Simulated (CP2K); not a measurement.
# NEXAFS of isobutene from linear-response TDDFT

Aim: the absorption lines of gas-phase isobutene (C K edge), atom by atom, and how they depend on functional, basis and the core-level correction.

Method: linear-response TDDFT with core-valence separation, all-electron GAPW, in CP2K 2026.2.

## 1. The structure

Bond lengths: C1–C2 1.501 Å, C2–C3 1.501 Å, C2–C4 1.342 Å, C1–H5 1.095 Å, C1–H6 1.095 Å, C1–H7 1.095 Å, C3–H8 1.095 Å, C3–H9 1.095 Å, C3–H10 1.095 Å, C4–H11 1.086 Å, C4–H12 1.086 Å. Angles: C1–C2–C3 115.9°, C1–C2–C4 122.0°, C3–C2–C4 122.0°, C2–C1–H5 110.3°, C2–C1–H6 110.3°, C2–C1–H7 112.1°, H5–C1–H6 108.6°, H5–C1–H7 107.8°, H6–C1–H7 107.8°, C2–C3–H8 110.3°, C2–C3–H9 112.1°, C2–C3–H10 110.3°, H8–C3–H9 107.8°, H8–C3–H10 108.6°.

## 2. Geometry

The start structure is a rough guess, built from the bonding pattern.

File run.inp:

```
&GLOBAL
  PROJECT mol
  RUN_TYPE GEO_OPT
  PRINT_LEVEL LOW
  PREFERRED_DIAG_LIBRARY SCALAPACK
&END GLOBAL
&MOTION
  &GEO_OPT
    OPTIMIZER BFGS
    MAX_ITER 60
    MAX_FORCE 6.0E-4
    MAX_DR 6.0E-3
    RMS_DR 3.0E-3
  &END GEO_OPT
&END MOTION
&FORCE_EVAL
  &DFT
    BASIS_SET_FILE_NAME BASIS_MOLOPT_UZH
    POTENTIAL_FILE_NAME POTENTIAL_UZH
    CHARGE 0
    &MGRID
      CUTOFF 320
      REL_CUTOFF 40
    &END MGRID
    &SCF
      EPS_SCF 1.0E-6
      MAX_SCF 60
    &END SCF
    &XC
      &XC_FUNCTIONAL PBE
      &END XC_FUNCTIONAL
    &END XC
  &END DFT
  &SUBSYS
    &CELL
      ABC 12 12 12
      PERIODIC XYZ
    &END CELL
    &TOPOLOGY
      &CENTER_COORDINATES
      &END CENTER_COORDINATES
    &END TOPOLOGY
    &COORD
      C    -1.158400   -0.787600    0.078000
      C    -0.031200    0.202700    0.022000
      C     1.337000   -0.372800   -0.204000
      C    -0.234300    1.521700    0.165100
      H    -0.997800   -1.499900    0.893700
      H    -1.222200   -1.343900   -0.862700
      H    -2.125400   -0.301400    0.244800
      H     1.593700   -1.069200    0.600900
      H     2.109800    0.402600   -0.233800
      H     1.369300   -0.913100   -1.155600
      H     0.586700    2.231200    0.123300
      H    -1.227300    1.929700    0.328300
    &END COORD
    &KIND C
      BASIS_SET TZV2P-MOLOPT-PBE-GTH-q4
      POTENTIAL GTH-PBE-q4
    &END KIND
    &KIND H
      BASIS_SET TZV2P-MOLOPT-PBE-GTH-q1
      POTENTIAL GTH-PBE-q1
    &END KIND
  &END SUBSYS
&END FORCE_EVAL
```

The run is started by

```console
> OMP_NUM_THREADS=2 cp2k.psmp -i run.inp -o run.out
```

Numbers of over 12 decimals in the logs are rounded to 6 here.

What it wrote:

```text
 [... set-up and first SCF ...]
    14 DIIS/Diag.  0.32E-06    0.9     0.00000036       -27.4995957970 -1.07E-12
  *** SCF run converged in    14 steps ***
  Electronic density on regular grids:        -24.0000000000       -0.0000000000
  Core density on regular grids:               23.9999999981       -0.0000000019
  Total charge density on r-space grids:       -0.0000000019
  Total charge density g-space grids:          -0.0000000019
  Overlap energy of the core charge distribution:               3.18429e-06
[...]
Total charge density on r-space grids:       -0.0000000019
  Total charge density g-space grids:          -0.0000000019
  Overlap energy of the core charge distribution:               2.8812e-06
  Self energy of the core charge distribution:                -64.577292
  Core Hamiltonian energy:                                     20.670464
  Hartree energy:                                              26.229106
  Exchange-correlation energy:                                 -9.822298
  Total energy:                                               -27.500016
 ENERGY| Total FORCE_EVAL ( QS ) energy [hartree]            -27.500016
```

It took 46 s on 2 threads of Arm Neoverse V1, shared host; peak memory 0.99 GiB; 84 s of CPU time.

The optimisation converged. Bond lengths (Å): C1–C2 1.505, C2–C3 1.505, C2–C4 1.341, C–H 1.091 to 1.102.

## 3. C K edge, PBEh(45%), aug-cc-pVDZ

One atom of each bonding pattern is excited: C1 (bonded to C and 3 H), counted 2 times, C2 (bonded to 3 C) and C4 (bonded to C and 2 H).

File run.inp:

```
&GLOBAL
  PROJECT mol
  RUN_TYPE ENERGY
  PRINT_LEVEL LOW
  PREFERRED_DIAG_LIBRARY SCALAPACK
&END GLOBAL
&FORCE_EVAL
  &DFT
    BASIS_SET_FILE_NAME EMSL_BASIS_SETS
    POTENTIAL_FILE_NAME POTENTIAL
    AUTO_BASIS RI_XAS MEDIUM
    CHARGE 0
    &MGRID
      CUTOFF 300
      REL_CUTOFF 50
      NGRIDS 5
    &END MGRID
    &QS
      METHOD GAPW
    &END QS
    &POISSON
      PERIODIC NONE
      PSOLVER WAVELET
    &END POISSON
    &SCF
      SCF_GUESS ATOMIC
      EPS_SCF 1.0E-07
      MAX_SCF 60
    &END SCF
    &XC
      &XC_FUNCTIONAL
        &HYB_GGA_XC_PBEH
          _BETA 0.45
        &END HYB_GGA_XC_PBEH
      &END XC_FUNCTIONAL
      &HF
        FRACTION 0.45
        &MEMORY
          MAX_MEMORY 3600
        &END MEMORY
      &END HF
    &END XC
    &XAS_TDP
      &DONOR_STATES
        DEFINE_EXCITED BY_INDEX
        ATOM_LIST 1 2 4
        STATE_TYPES 1s 1s 1s
        N_SEARCH 4
        LOCALIZE
      &END DONOR_STATES
      TAMM_DANCOFF T
      N_EXCITED 30
      GRID C 150 200
      &KERNEL
        RI_REGION 3
        &XC_FUNCTIONAL
          &HYB_GGA_XC_PBEH
            _BETA 0.45
          &END HYB_GGA_XC_PBEH
        &END XC_FUNCTIONAL
        &EXACT_EXCHANGE
          FRACTION 0.45
        &END EXACT_EXCHANGE
      &END KERNEL
    &END XAS_TDP
    &LOCALIZE
    &END LOCALIZE
  &END DFT
  &SUBSYS
    &CELL
      ABC 13 13 13
      PERIODIC NONE
    &END CELL
    &TOPOLOGY
      &CENTER_COORDINATES
      &END CENTER_COORDINATES
    &END TOPOLOGY
    &COORD
      C    -1.160670   -0.782039    0.079088
      C    -0.032930    0.213029    0.022028
      C     1.337628   -0.367787   -0.202996
      C    -0.235281    1.530692    0.166315
      H    -0.998475   -1.515440    0.885479
      H    -1.221104   -1.360319   -0.857194
      H    -2.128702   -0.293165    0.245763
      H     1.597437   -1.084692    0.592477
      H     2.110243    0.410759   -0.233097
      H     1.374623   -0.929336   -1.150584
      H     0.591491    2.240911    0.123277
      H    -1.234260    1.937387    0.329443
    &END COORD
    &KIND C
      BASIS_SET aug-cc-pVDZ
      POTENTIAL ALL
    &END KIND
    &KIND H
      BASIS_SET aug-cc-pVDZ
      POTENTIAL ALL
    &END KIND
  &END SUBSYS
&END FORCE_EVAL
```

What it wrote:

```text
[banner, memory and clock lines left out]
 [... set-up lines ...]
 [... banner ...]
 TOTAL NUMBERS AND MAXIMUM NUMBERS
  Total number of            - Atomic kinds:                                   2
                             - Atoms:                                         12
                             - Shell sets:                                    72
                             - Shells:                                        76
                             - Primitive Cartesian functions:                124
                             - Cartesian basis functions:                    172
                             - Spherical basis functions:                    164
  Maximum angular momentum of the orbital basis functions:                     2
 SCF PARAMETERS         Density guess:                                    ATOMIC
                        max_scf:                                              60
                        max_scf_history:                                       0
                        max_diis:                                              4
                        eps_scf:                                        1.00E-07
                        eps_scf_history:                                0.00E+00
                        eps_diis:                                       1.00E-01
                        eps_eigval:                                     1.00E-05
                        level_shift [a.u.]:                             0.000000
                        Mixing method:                           DIRECT_P_MIXING
                        No outer SCF
 Extrapolation method: initial_guess
 Number of electrons:                                                         32
 Number of occupied orbitals:                                                 16
 Number of molecular orbitals:                                                16
 Number of orbital functions:                                                164
 Number of independent orbital functions:                                    164
 SCF WAVEFUNCTION OPTIMIZATION
  Step     Update method      Time    Convergence         Total energy    Change
     1 P_Mix/Diag. 0.40E+00    9.7     1.19438599      -158.0125469418 -1.58E+02
     2 P_Mix/Diag. 0.40E+00    2.5     0.63438294      -157.4666028449  5.46E-01
     3 P_Mix/Diag. 0.40E+00    2.5     0.30414276      -157.2419826856  2.25E-01
     4 P_Mix/Diag. 0.40E+00    2.5     0.16716917      -157.1478750333  9.41E-02
     5 P_Mix/Diag. 0.40E+00    2.5     0.10169527      -157.1065403561  4.13E-02
     6 P_Mix/Diag. 0.40E+00    2.5     0.06181398      -157.0873328921  1.92E-02
     7 DIIS/Diag.  0.27E-02    2.5     0.07094672      -157.0778808544  9.45E-03
     8 DIIS/Diag.  0.20E-03    2.5     0.00065329      -157.0667907416  1.11E-02
     9 DIIS/Diag.  0.73E-04    2.5     0.00012052      -157.0667908617 -1.20E-07
    10 DIIS/Diag.  0.55E-04    2.5     0.00010416      -157.0667908635 -1.70E-09
    11 DIIS/Diag.  0.69E-05    2.5     0.00002517      -157.0667908684 -4.94E-09
    12 DIIS/Diag.  0.42E-05    2.5     0.00000280      -157.0667908684 -4.40E-11
    13 DIIS/Diag.  0.24E-05    2.5     0.00000259      -157.0667908684 -8.84E-12
    14 DIIS/Diag.  0.61E-06    2.5     0.00000062      -157.0667908685 -2.53E-12
    15 DIIS/Diag.  0.11E-06    2.5     0.00000005      -157.0667908684  1.71E-13
  *** SCF run converged in    15 steps ***
  Electronic density on regular grids:        -24.4897686132        7.5102313868
  Core density on regular grids:               32.0000000000       -0.0000000000
  Hard and soft densities (Lebedev):         -186.5843619308     -179.0741302981
  Total Rho_soft + Rho1_hard - Rho1_soft      -32.0000002460
  Total charge density (r-space):              -0.0000002460
  Total Rho_soft + Rho0_soft (g-space):        -0.0000003013
  Overlap energy of the core charge distribution:               9.92382e-06
  Self energy of the core charge distribution:               -127.734778
  Core Hamiltonian energy:                                    -25.424164
  Hartree energy:                                              52.081418
  Exchange-correlation energy:                                 -5.980267
  Hartree-Fock Exchange energy:                               -10.590553
  GAPW| Exc from hard and soft atomic rho1:                    -7.910992
  GAPW| local Eh = 1 center integrals:                        -31.507464
  Total energy:                                              -157.066791
  !===========================================================================!
  !                              XAS TDP                                      !
  !    Starting TDDFPT driven X-rays absorption spectroscopy calculations     !
  !===========================================================================!
  # Create and initialize the XAS_TDP environment
 LOCALIZE| The spread relative to a set of orbitals is computed
 LOCALIZE| Orbitals to be localized: Those with index between          1 and        4
 LOCALIZE| Spread defined by the Berry phase operator
 LOCALIZE| Optimal unitary transformation generated by Jacobi algorithm
  XAS_TDP| Reference calculation: Restricted Closed-Shell Kohn-Sham
  XAS_TDP| Tamm-Dancoff Approximation (TDA): On
  XAS_TDP| Transition Dipole Representation: VELOCITY
  XAS_TDP| EPS_PGF_XAS: 1.0E-05 (= EPS_PGF_ORB)
  XAS_TDP| EPS_FILTER: 1.0E-10
  XAS_TDP| Radial Grid(s) Info: Kind,  na,  nr
                                   C, 150, 200
  XAS_TDP| RI Region's Radius:  3.00 Ang
  XAS_TDP| XC Kernel Functional(s) used for the kernel:
 [... set-up lines ...]
  XAS_TDP| Exact Exchange Kernel: Yes
  EXACT_EXCHANGE| Scale: 0.450
  EXACT_EXCHANGE| Potential : Coulomb
  EXACT_EXCHANGE| EPS_SCREENING: 1.0E-08
  XAS_TDP| Overlap matrix occupation:  1.00
  # Localizing core orbitals for better identification
    Spread Functional     sum_in -w_i ln(|z_in|^2)    sum_in w_i(1-|z_in|^2)
                          sum_in w_i(1-|z_in|^2)/n
    Initial Spread (Berry) :                 5.5738962038        5.1805057349
                                             1.2951264337
    Localization by iterative Jacobi rotation
    Localization  for spin   1 converged in      2 iterations
    Spread Functional     sum_in -w_i ln(|z_in|^2)    sum_in w_i(1-|z_in|^2)
                          sum_in w_i(1-|z_in|^2)/n
    Total Spread (Berry) :                   0.3937405771        0.3933183231
                                             0.0983295808
  # Diagonalize localized MOs wrt the KS matrix in the subspace of each excited
    atom for better donor state identification.
  # Assign the relevant subset of the    4  lowest energy MOs to excited atoms
                    Associated    Associated        Distance to   MO spread (Ang^2)
  Spin  MO index    atom index     atom kind    MO center (Ang)   -w_i ln(|z_ij|^2)
     1         1             2             C          2.319E-06           2.756E-02
     1         3             1             C          1.280E-05           2.757E-02
     1         4             4             C          1.356E-06           2.757E-02
  # Integrating the xc kernel on the atomic grids ...
      Excited atom, natoms in RI_REGION:
                 1                   10
                 2                   12
                 4                    8
  # Computing the RI 3-center Coulomb integrals ...
  # Computing the RI 3-center Exchange integrals for batch    1(/   2) of 2 atoms of kind: C
  # Start of calculations for donor state of type 1s for atom   2 of kind C
    The following localized MO(s) have been associated with the donor state(s)
    based on the overlap with the components of a minimal STO basis:
                                             Spin   MO index     overlap(sum)
                                                1          1          0.98509
    The next best overlap for spin 1 is 0.00000 for MO with index    1
    Mulliken population analysis retricted to the associated MO(s) yields:
                                                  Spin  MO index     charge
                                                     1         1      0.984
    Calculations done:
    First singlet XAS excitation energy (eV):                281.496492
  # Start of calculations for donor state of type 1s for atom   4 of kind C
    The following localized MO(s) have been associated with the donor state(s)
    based on the overlap with the components of a minimal STO basis:
                                             Spin   MO index     overlap(sum)
                                                1          4          0.98466
    The next best overlap for spin 1 is 0.00000 for MO with index    1
    Mulliken population analysis retricted to the associated MO(s) yields:
                                                  Spin  MO index     charge
                                                     1         4      0.984
    Calculations done:
    First singlet XAS excitation energy (eV):                281.139329
  # Computing the RI 3-center Exchange integrals for batch    2(/   2) of 1 atoms of kind: C
  # Start of calculations for donor state of type 1s for atom   1 of kind C
    The following localized MO(s) have been associated with the donor state(s)
    based on the overlap with the components of a minimal STO basis:
                                             Spin   MO index     overlap(sum)
                                                1          3          0.98830
    The next best overlap for spin 1 is 0.00000 for MO with index    1
    Mulliken population analysis retricted to the associated MO(s) yields:
                                                  Spin  MO index     charge
                                                     1         3      0.988
    Calculations done:
    First singlet XAS excitation energy (eV):                283.647392
  !===========================================================================!
  !     End of TDDFPT driven X-rays absorption spectroscopy calculations      !
  !===========================================================================!
 ENERGY| Total FORCE_EVAL ( QS ) energy [hartree]           -157.066791
```

It took 57 s on 2 threads; peak memory 1.6 GiB; 1.7 min of CPU time.

164 basis functions. The leading line of an atom is its first one with 35 % of the strongest within 2.5 eV of its lowest line over the strength cut. The first lines with a strength over 0.0015, states within 0.01 eV together:

```
                             atom  energy (eV)  states  strength, one atom
C1 (bonded to C and 3 H), 2 alike       283.65       1              0.0037
                                        283.67       1              0.0054
                                        284.48       1              0.0195
                                        284.83       1              0.0161
                                        285.37       1              0.0035
                                        285.42       1              0.0041
                                        285.89       1              0.0038
               C2 (bonded to 3 C)       281.50       1              0.0580
                                        285.80       1              0.0068
                                        286.00       1              0.0021
                                        287.06       1              0.0017
                                        287.50       1              0.0151
                                        287.81       1              0.0017
                                        288.18       1              0.0081
         C4 (bonded to C and 2 H)       281.14       1              0.0465
                                        283.64       1              0.0046
                                        284.27       1              0.0171
                                        284.51       1              0.0027
                                        284.95       1              0.0057
                                        285.04       1              0.0035
                                        285.66       1              0.0046
```

On this uncorrected scale the thresholds (GW2X ionisation energy less its shift, from the run below) lie at C1 285.7, C2 286.2 and C4 285.4 eV; lines above them are discretised continuum.

Broadened with Gaussians of full width 0.5 eV, alike atoms added (oscillator strength per eV; rows of zeros left out):

```
E (eV)    sum     C1     C2     C4
280.50  0.001  0.000  0.000  0.001
280.75  0.017  0.000  0.000  0.016
281.00  0.078  0.000  0.007  0.070
281.25  0.132  0.000  0.056  0.076
281.50  0.129  0.000  0.108  0.021
281.75  0.055  0.000  0.053  0.001
282.00  0.007  0.000  0.007  0.000
283.25  0.007  0.005  0.000  0.002
283.50  0.033  0.026  0.000  0.007
283.75  0.041  0.031  0.000  0.009
284.00  0.032  0.016  0.000  0.017
284.25  0.078  0.043  0.000  0.035
284.50  0.115  0.091  0.000  0.024
284.75  0.105  0.091  0.000  0.015
285.00  0.074  0.056  0.000  0.018
285.25  0.046  0.033  0.003  0.010
285.50  0.046  0.029  0.009  0.009
285.75  0.051  0.023  0.017  0.011
286.00  0.066  0.034  0.013  0.020
286.25  0.079  0.046  0.003  0.031
286.50  0.067  0.040  0.000  0.026
286.75  0.060  0.045  0.002  0.014
287.00  0.097  0.088  0.006  0.003
287.25  0.115  0.096  0.017  0.002
287.50  0.087  0.053  0.030  0.004
287.75  0.061  0.039  0.019  0.003
288.00  0.046  0.029  0.017  0.001
288.25  0.036  0.015  0.021  0.000
288.50  0.031  0.017  0.013  0.001
288.75  0.041  0.029  0.008  0.004
289.00  0.048  0.037  0.007  0.004
289.25  0.033  0.021  0.007  0.005
289.50  0.027  0.014  0.007  0.006
289.75  0.051  0.033  0.015  0.003
290.00  0.078  0.040  0.038  0.001
290.25  0.074  0.042  0.031  0.001
```

(Part 1 of 2 ends here.)

[Banner, clock and machine lines of the logs are left out without a mark of their own.]

[Logs are printed without paths, hosts, clocks, repeated set-up lines and the standing remarks that a program may print on its own settings, such as how far it seeks lower states.]

[Hosts, paths, dates, database ids (printed as entryN), source tags and the programs' standing remarks are cut or masked in the printed files.]
